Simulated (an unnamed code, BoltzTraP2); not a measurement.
# Carriers in LiTlI2 (invented, CuAu-ordered zincblende type)

Aim: where do the bands of LiTlI2 (invented, CuAu-ordered zincblende type) have their extrema, how heavy are electrons and holes, and what Seebeck coefficient follows?

Main program and level: unnamed code; DFT LDA, scalar-relativistic, plane waves, PAW.

Report form: the programs' logs are mostly left out.

**1. The starting structure**

The structure is tetragonal, space group P-4m2 (No. 115). Conventional cell: a = 4.615 Å, b = 4.615 Å, c = 6.527 Å, α = 90.00°, β = 90.00°, γ = 90.00°. Nearest to Li lie 4 I at 2.83 Å. Tl has 4 I at 2.83 Å nearest. Nearest to I lie 2 Li at 2.83 Å and 2 Tl at 2.83 Å. Farther neighbours and most contacts between anions are not listed.

**2. A first look on a coarse mesh**

A cheap first run: it tells metal from semiconductor and sets the mesh and the occupations of what follows.

The input, input.yaml:

```yaml
crystal:
  lattice:
    - [4.61517, 0.0, 0.0]
    - [0.0, 4.61517, 0.0]
    - [0.0, 0.0, 6.52683]
  atoms:
    - { symbol: Li, position: [0.0, 0.0, 0.0] }
    - { symbol: Tl, position: [0.5, 0.5, 0.5] }
    - { symbol: I, position: [0.0, 0.5, 0.25] }
    - { symbol: I, position: [0.5, 0.0, 0.75] }
kpoints:
  mp_grid: { grid: [4, 4, 4] }
hamiltonian:
  xc: lda
scf:
  occupations: { method: gaussian, width: 0.1 }
output:
  forces: true
  stress: true
  eigenvalues: true
```

Started as:

```bash
$ dft run input.yaml --threads 2 --pin off --max-ram 5120MiB --backend cpu --events-out ev --progress --plain --runs-dir out
```

It took 3.3 s on 2 threads of Arm Neoverse V2, shared host; peak memory 0.35 GiB; 6 s of CPU time.

A gap read on the k-mesh alone can miss the band edges.

Numbers from this step:

| Property | Result |
| --- | --- |
| free energy | -26061.6020 eV |
| pressure | 7.661 GPa |
| energy per atom | -6515.4005 eV |
| volume per atom | 34.76 Å³ |
| VBM k | -0.5, -0.5, -0.5 |
| CBM k | 0, 0, 0 |
| gap on the ground-state mesh | 0.5614 eV |
| direct gap on the ground-state mesh | 1.702 eV |

Force by atom:

| atom | x (eV/Å) | y (eV/Å) | z (eV/Å) | size |
| --- | --- | --- | --- | --- |
| Li1 | 0.00 | 0.00 | 0.00 | 0.00 |
| Tl2 | 0.00 | 0.00 | 0.00 | 0.00 |
| I3 | 0.00 | 0.00 | -2.45 | 2.45 |
| I4 | 0.00 | 0.00 | 2.45 | 2.45 |

The cell starts compressed (7.7 GPa), and the mesh shows a gap of 0.56 eV.

**3. Rough relaxation**

The start is far from rest, so a rough relaxation on the coarse mesh comes first.

Changes to input.yaml since step 2:

```diff
@@ -20 +20,6 @@
   eigenvalues: true
+relax:
+  adjacent_minimum: "off"
+  f_tol: 0.05
+  max_steps: 80
+  cell: { stress_tol: 0.5 }
```

Run time: 18 s. Hardware: 2 threads; peak memory 0.39 GiB.

Step by step:

| step | energy less that of the first step (eV) | largest force component (eV/Å) | pressure (GPa) | volume (Å³) |
| --- | --- | --- | --- | --- |
| 1 | 0.0000 | 2.4484 | 7.66 | 139.02 |
| 2 | -0.9756 | 1.1793 | 3.41 | 147.11 |
| 3 | -1.3522 | 0.2278 | 1.15 | 153.18 |
| 4 | -1.3921 | 0.0020 | 0.26 | 158.79 |
| 5* | -1.3944 | 0.0017 | 0.26 | 158.79 |

Relaxation steps marked * repeat the geometry before them on a plane-wave basis chosen anew for their cell, so energy and pressure can jump there.

The run keeps the 8 symmetry operations that it works with, so distortions that break them were not tested.

| conventional cell, symmetrised | before | after | change |
| --- | --- | --- | --- |
| a (Å) | 4.615 | 4.726 | +2.4 % |
| b (Å) | 4.615 | 4.726 | +2.4 % |
| c (Å) | 6.527 | 7.110 | +8.9 % |
| volume (Å³/atom) | 34.76 | 39.70 | +14.2 % |

The atoms that moved most (Å, as changes of fractional coordinates times the final cell):

| atom | dx | dy | dz | length |
| --- | --- | --- | --- | --- |
| I4 | 0.000 | 0.000 | 0.460 | 0.460 |
| I3 | 0.000 | 0.000 | -0.460 | 0.460 |

Final coordinates:

```cif
data_structure
_symmetry_space_group_name_H-M 'P 1'
_symmetry_Int_Tables_number 1
_cell_length_a 4.7256
_cell_length_b 4.7256
_cell_length_c 7.1105
_cell_angle_alpha 90.000
_cell_angle_beta 90.000
_cell_angle_gamma 90.000
_cell_volume 158.79
loop_
_atom_site_label
_atom_site_type_symbol
_atom_site_fract_x
_atom_site_fract_y
_atom_site_fract_z
_atom_site_occupancy
Li1 Li 0.00000 0.00000 0.00000 1
Tl2 Tl 0.50000 0.50000 0.50000 1
I3 I 0.00000 0.50000 0.18534 1
I4 I 0.50000 0.00000 0.81466 1
```

Numbers from this step:

```
free energy                         : -26062.9964 eV
pressure                            : 0.2574 GPa
energy per atom                     : -6515.7491 eV
volume per atom                     : 39.70 Å³
CBM k                               : -0.5, -0.5, 0
gap on the ground-state mesh        : 2.178 eV
direct gap on the ground-state mesh : 2.757 eV
```

The relaxation ends with a largest force component of 0.0017 eV/Å and a pressure of 0.26 GPa.

**4. Relaxing the structure**

Band edges move by tens of meV for each per cent of volume, so cell and ions are relaxed before anything is read from the bands.

The input, input.yaml:

```yaml
crystal:
  lattice:
    - [4.7256096922, 0.0, 0.0]
    - [0.0, 4.7256096922, 0.0]
    - [0.0, 0.0, 7.1104746261]
  atoms:
    - { symbol: Li, position: [0.0, 0.0, 0.0] }
    - { symbol: Tl, position: [0.5, 0.5, 0.5] }
    - { symbol: I, position: [0.0, 0.5, 0.1853439954] }
    - { symbol: I, position: [0.5, 0.0, 0.8146560046] }
kpoints:
  mp_grid: { grid: [6, 6, 4] }
hamiltonian:
  xc: lda
scf:
  occupations: { method: gaussian, width: 0.02 }
output:
  forces: true
  stress: true
  eigenvalues: true
  write_density: true
  write_potential: true
  elf: true
  volumetric_format: npy
relax:
  adjacent_minimum: "off"
  f_tol: 0.005
  max_steps: 80
  cell: { stress_tol: 0.05 }
```

Run time: 56 s. Hardware: 2 threads; peak memory 0.44 GiB; 1.9 min of CPU time.

Relaxation path:

| step | energy less that of the first step (eV) | largest force component (eV/Å) | pressure (GPa) | volume (Å³) |
| --- | --- | --- | --- | --- |
| 1 | 0.0000 | 0.0028 | 0.26 | 158.79 |
| 2 | -0.0029 | 0.0159 | 0.05 | 160.79 |
| 3 | -0.0046 | 0.0084 | -0.09 | 161.79 |
| 4 | -0.0068 | 0.0028 | -0.18 | 162.15 |
| 5 | -0.0096 | 0.0061 | -0.19 | 160.96 |
| 6 | -0.0108 | 0.0015 | -0.08 | 159.47 |
| 7 | -0.0111 | 0.0005 | -0.01 | 158.78 |
| 8* | -0.0110 | 0.0005 | -0.01 | 158.78 |

Relaxation steps marked * repeat the geometry before them on a plane-wave basis chosen anew for their cell, so energy and pressure can jump there.

The run keeps the 8 symmetry operations that it works with, so distortions that break them were not tested.

| conventional cell, symmetrised | before | after | change |
| --- | --- | --- | --- |
| a (Å) | 4.726 | 4.575 | -3.2 % |
| b (Å) | 4.726 | 4.575 | -3.2 % |
| c (Å) | 7.110 | 7.585 | +6.7 % |
| volume (Å³/atom) | 39.70 | 39.70 | -0.0 % |

The atoms that moved most (Å, as changes of fractional coordinates times the final cell):

| atom | dx | dy | dz | length |
| --- | --- | --- | --- | --- |
| I4 | 0.000 | 0.000 | -0.046 | 0.046 |
| I3 | 0.000 | 0.000 | 0.046 | 0.046 |

The relaxed structure:

```xyz
4
Lattice="4.5753 0.0000 0.0000 0.0000 4.5753 0.0000 0.0000 0.0000 7.5852" Properties=species:S:1:pos:R:3 pbc="T T T"
Li    0.0000    0.0000    0.0000
Tl    2.2876    2.2876    3.7926
I     0.0000    2.2876    1.4523
I     2.2876    0.0000    6.1328
```

Numbers from this step:

```yaml
free_energy: -26063.0077 eV
pressure: -0.01097 GPa
energy_per_atom: -6515.7519 eV
vbm_k: 0, 0, -0.5
gap_on_the_ground_state_mesh: 2.264 eV
direct_gap_on_the_ground_state_mesh: 2.822 eV
```

Valence density in the ac plane at fractional y = 0.000, with atoms of Li and I within 0.2 Å of it. It is the smooth field of the valence electrons, not physical close to the nuclei.

Ten steps, logarithmic in the rise over the least value, from '_' (0 e/Å³) to '@' (16 e/Å³), each cell a mean:
```
##++......::::::::::....::**
--......::--====----::....::
____..::--==####**==::....__
____..::==**@@@@%%++--....__
____..::==##@@@@%%++--..____
____..::--++##%%##==::..____
______..::--======--::..____
________..::::--::::..______
__________..........________
____________________________
____________________________
____________________________
____________________________
____________________________
____________________________
____________________________
____________________________
____________________________
____________________________
____________________________
..________________________..
**==____________________..++
%%**..____..........____--##
```
Columns run along a (4.6 Å), rows up along c (7.6 Å). Atoms in or near the plane, at fractional coordinates: Li at (0.00, 0.00), I at (0.50, 0.81).

Electrostatic potential energy in the ac plane at fractional y = 0.000, with atoms of Li and I within 0.2 Å of it. With pseudopotentials it is smooth inside the atoms' cores, unlike the true potential.

Ten even steps from '0' (-17 eV) to '9' (9 eV), each cell a mean:
```
00588766688730
24786311147863
77873035215887
89861299713889
99961399713899
99973056315899
99986200147999
99998754679999
99999988899999
99999999999999
99999999999999
99999999999999
99999999999999
99999999999999
99999999999999
99999999999999
99999999999999
99999999999999
99999999999999
88899999999988
56889999999875
02689999999741
00489999998720
```
Columns run along a (4.6 Å; values clipped at the 3rd and 97th percentile), rows up along c (7.6 Å). Atoms in or near the plane, at fractional coordinates: Li at (0.00, 0.00), I at (0.50, 0.81).

ELF in the ac plane at fractional y = 0.000, with atoms of Li and I within 0.2 Å of it. It is the smooth field of the valence electrons, not physical close to the nuclei.

Ten even steps from '_' (0.02 × 1e-1) to '@' (9.79 × 1e-1), each cell a mean:
```
@@++__==##############....##
--....######******##%%++....
__..++%%##**====++**####--__
__::####**==::--::++####++..
__::**##**==::--::++####++..
__::**##**++----==**####==..
__..==####**********##**--__
__..--**############**++::__
____..--++********++==::..__
______..::::------::..______
______________..____________
____________________________
____________________________
____________________________
____________________________
____________________________
____________________________
____________________________
____________________________
____________________________
..__________......__________
##==____..--====--::..__..**
@@##__..==********++--__--@@
```
Columns run along a (4.6 Å), rows up along c (7.6 Å). Atoms in or near the plane, at fractional coordinates: Li at (0.00, 0.00), I at (0.50, 0.81).

**5. Tight relaxation**

The runs that follow take small differences, which need a base closer to rest than an ordinary relaxation gives.

The input, input.yaml:

```yaml
crystal:
  lattice:
    - [4.5752650937, 0.0, 0.0]
    - [0.0, 4.5752650937, 0.0]
    - [0.0, 0.0, 7.5851578305]
  atoms:
    - { symbol: Li, position: [0.0, 0.0, 0.0] }
    - { symbol: Tl, position: [0.5, 0.5, 0.5] }
    - { symbol: I, position: [0.0, 0.5, 0.191471167] }
    - { symbol: I, position: [0.5, 0.0, 0.808528833] }
kpoints:
  mp_grid: { grid: [6, 6, 4] }
hamiltonian:
  xc: lda
scf:
  occupations: { method: fixed }
output:
  forces: true
  stress: true
  eigenvalues: true
relax:
  adjacent_minimum: "off"
  f_tol: 0.001
  max_steps: 60
  cell: { stress_tol: 0.01 }
```

Wall time 20 s (2 threads); peak memory 0.43 GiB.

Little changed from the start: no atom moved by 0.005 Å and no cell edge by 0.1 %.

This step gave:

```
pressure                            : -0.002538 GPa
volume per atom                     : 39.68 Å³
gap on the ground-state mesh        : 2.263 eV
direct gap on the ground-state mesh : 2.821 eV
```

**6. Band mesh and path**

A mesh of 12×12×8 points at fixed density shows where the extrema lie and feeds the interpolation.

The input, input.yaml:

```yaml
crystal:
  lattice:
    - [4.5746715792, 0.0, 0.0]
    - [0.0, 4.5746715792, 0.0]
    - [0.0, 0.0, 7.5833157565]
  atoms:
    - { symbol: Li, position: [0.0, 0.0, 0.0] }
    - { symbol: Tl, position: [0.5, 0.5, 0.5] }
    - { symbol: I, position: [0.0, 0.5, 0.1914459078] }
    - { symbol: I, position: [0.5, 0.0, 0.8085540922] }
kpoints:
  mp_grid: { grid: [6, 6, 4] }
  band_path:
    path:
      - [[0.0, 0.0, 0.0], [0.0, 0.5, 0.0], [0.5, 0.5, 0.0], [0.0, 0.0, 0.0], [0.0, 0.0, 0.5], [0.0, 0.5, 0.5], [0.5, 0.5, 0.5], [0.0, 0.0, 0.5]]
      - [[0.0, 0.5, 0.0], [0.0, 0.5, 0.5]]
      - [[0.5, 0.5, 0.0], [0.5, 0.5, 0.5]]
    npoints: 8
hamiltonian:
  xc: lda
scf:
  occupations: { method: gaussian, width: 0.01 }
  n_extra_bands: 10
output:
  eigenvalues: true
  boltztrap: { nscf_kmesh: [12, 12, 8] }
checkpoint:
  read: start.run
  write: ck
  compress: false
  write_wavefunctions: false
  write_every: 100000
```

It took 48 s on 2 threads; peak memory 0.62 GiB.

The electronic bands at the labelled points (eV, zero at the Fermi level of the run; v1 is the highest filled band, c1 the lowest empty one):

| point | v4 | v3 | v2 | v1 | c1 | c2 | c3 | c4 |
| --- | --- | --- | --- | --- | --- | --- | --- | --- |
| Γ | -2.65 | -2.25 | -1.99 | -1.99 | 2.21 | 3.03 | 3.03 | 3.23 |
| halfway | -2.74 | -2.71 | -2.03 | -1.36 | 1.73 | 2.90 | 3.28 | 3.77 |
| X | -3.15 | -2.50 | -2.15 | -1.14 | 1.72 | 2.65 | 3.61 | 3.97 |
| halfway | -3.19 | -2.90 | -2.74 | -1.52 | 1.41 | 2.02 | 3.66 | 4.59 |
| M | -3.14 | -3.13 | -3.12 | -2.19 | 1.13 | 1.13 | 3.79 | 4.44 |
| halfway | -3.33 | -2.72 | -2.49 | -1.36 | 1.67 | 2.27 | 3.61 | 5.01 |
| Γ | -2.65 | -2.25 | -1.99 | -1.99 | 2.21 | 3.03 | 3.03 | 3.23 |
| halfway | -2.84 | -2.09 | -2.09 | -1.58 | 2.01 | 2.97 | 3.21 | 3.21 |
| Z | -2.75 | -2.21 | -2.21 | -1.13 | 1.69 | 2.93 | 3.42 | 3.42 |
| halfway | -2.73 | -2.64 | -2.17 | -1.50 | 2.02 | 2.65 | 3.42 | 3.62 |
| R | -2.65 | -2.50 | -2.34 | -2.14 | 1.30 | 3.39 | 3.41 | 4.09 |
| halfway | -3.12 | -2.85 | -2.72 | -1.53 | 1.59 | 2.19 | 3.94 | 3.97 |
| A | -3.22 | -3.22 | -3.21 | -1.25 | 1.91 | 1.91 | 3.28 | 3.80 |
| halfway | -3.16 | -2.87 | -2.36 | -1.47 | 2.02 | 2.31 | 3.49 | 4.63 |
| Z | -2.75 | -2.21 | -2.21 | -1.13 | 1.69 | 2.93 | 3.42 | 3.42 |
| jump to X | -3.15 | -2.50 | -2.15 | -1.14 | 1.72 | 2.65 | 3.61 | 3.97 |
| halfway | -2.87 | -2.50 | -2.15 | -1.61 | 1.51 | 3.02 | 3.49 | 4.02 |
| R | -2.65 | -2.50 | -2.34 | -2.14 | 1.30 | 3.39 | 3.41 | 4.09 |
| jump to M | -3.14 | -3.13 | -3.12 | -2.19 | 1.13 | 1.13 | 3.79 | 4.44 |
| halfway | -3.18 | -3.18 | -3.17 | -1.66 | 1.45 | 1.45 | 3.81 | 4.07 |
| A | -3.22 | -3.22 | -3.21 | -1.25 | 1.91 | 1.91 | 3.28 | 3.80 |

On this path the gap is indirect, 2.26 eV, with the valence top at Z and the conduction bottom at M. The least direct gap is 2.82 eV.

**7. Curvature at the band edges**

Central differences along 13 directions give the curvature at each extremum. Two step lengths are used, which the caption names.

input.yaml, the sections that differ from step 6:

```yaml
kpoints:
  mp_grid: { grid: [6, 6, 4] }
output:
  eigenvalues: true
  eigenstates:
    kpoints:
      - [-0.5, -0.5, 0.0]
      - [-0.494175347, -0.5, 0.0]
      - [-0.5, -0.494175347, 0.0]
      - [-0.5, -0.5, 0.009655378]
      - [-0.495881349, -0.495881349, 0.0]
      - [-0.495881349, -0.504118651, 0.0]
      - [-0.495881349, -0.5, 0.006827383]
      - [-0.495881349, -0.5, -0.006827383]
      [... 257 more points cut here ...]
# crystal, hamiltonian, scf, checkpoint: as in step 6
```

Wall time 70 s (2 threads); peak memory 0.87 GiB; 2.3 min of CPU time.

This step gave:

```
gap                             : 2.263 eV
least direct gap at the extrema : 2.821 eV
```

Principal masses from central differences at 0.008 and 0.03 1/Å; none where several bands meet, where no mass tensor could be fitted or where the gap at the point is too small for a parabola. Band extrema:

| band | point | k1 | k2 | k3 | valleys in the zone | degeneracy | E - E_VBM (eV) | direct gap there (eV) | m1 (m_e) | m2 (m_e) | m3 (m_e) | DOS mass of one valley (m_e) | conductivity mass (m_e) | non-parabolicity (1/eV) |
| --- | --- | --- | --- | --- | --- | --- | --- | --- | --- | --- | --- | --- | --- | --- |
| conduction | M | -0.5 | -0.5 | 0 | 1 | 2 | 2.263 | 3.321 | - | - | - | - | - | - |
| conduction | R | 0 | -0.5 | -0.5 | 2 | 1 | 2.428 | 3.438 | 0.598 | 0.638 | 1.24 | 0.779 | 0.741 | - |
| conduction | Z | 0 | 0 | -0.5 | 1 | 1 | 2.821 | 2.821 | 0.312 | 0.312 | 0.356 | 0.326 | 0.325 | - |
| valence | Z | 0 | 0 | -0.5 | 1 | 1 | 0 | 2.821 | 0.305 | 2.35 | 2.35 | 1.19 | 0.727 | - |
| valence | X | 0 | -0.5 | 0 | 2 | 1 | -0.0039 | 2.854 | 0.294 | 1.58 | 2.08 | 0.989 | 0.664 | - |

Cartesian directions of the cell. Directional masses, by row:

| band | point | branch from the edge | offset from the edge (eV) | m along 100 (m_e) | m along 010 (m_e) | m along 001 (m_e) | m along 110 (m_e) | m along 101 (m_e) | m along 011 (m_e) | m along 111 (m_e) |
| --- | --- | --- | --- | --- | --- | --- | --- | --- | --- | --- |
| conduction | M | 1 | 0 | 1.37 | 1.37 | 0.466 | 1.33 | 0.698 | 0.698 | 0.822 |
| conduction | M | 2 | 0 | 0.468 | 0.468 | 0.466 | 0.474 | 0.467 | 0.467 | 0.471 |
| conduction | R | 1 | 0 | 1.24 | 0.598 | 0.637 | 0.806 | 0.843 | 0.617 | 0.741 |
| conduction | Z | 1 | 0 | 0.312 | 0.312 | 0.356 | 0.312 | 0.333 | 0.333 | 0.325 |
| valence | Z | 1 | 0 | 2.31 | 2.31 | 0.305 | 2.35 | 0.54 | 0.54 | 0.732 |
| valence | X | 1 | 0 | 1.56 | 2.07 | 0.294 | 1.79 | 0.495 | 0.514 | 0.667 |

Band alignment, in eV, zero at the valence-band maximum:

|  | energy (eV) |
| --- | --- |
| conduction M | 2.26 |
| conduction M | 2.26 |
| conduction R | 2.43 |
| conduction Z | 2.82 |
| valence Z | 0.00 |
| valence X | 0.00 |

The refined gap is 2.263 eV, within a few meV of the value on the ground-state mesh. Spin–orbit coupling is left out, and with these heavy atoms it can move the edges and change the masses.

(Continued in part 2 of 2.)

[Launcher and loader lines and one remark on files are left out of these logs.]

[Logs are printed without paths, hosts, clocks, repeated set-up lines and the standing remarks that a program may print on its own settings, such as how far it seeks lower states.]

[Hosts, paths, dates, database ids (printed as entryN), source tags and the programs' standing remarks are cut or masked in the printed files.]
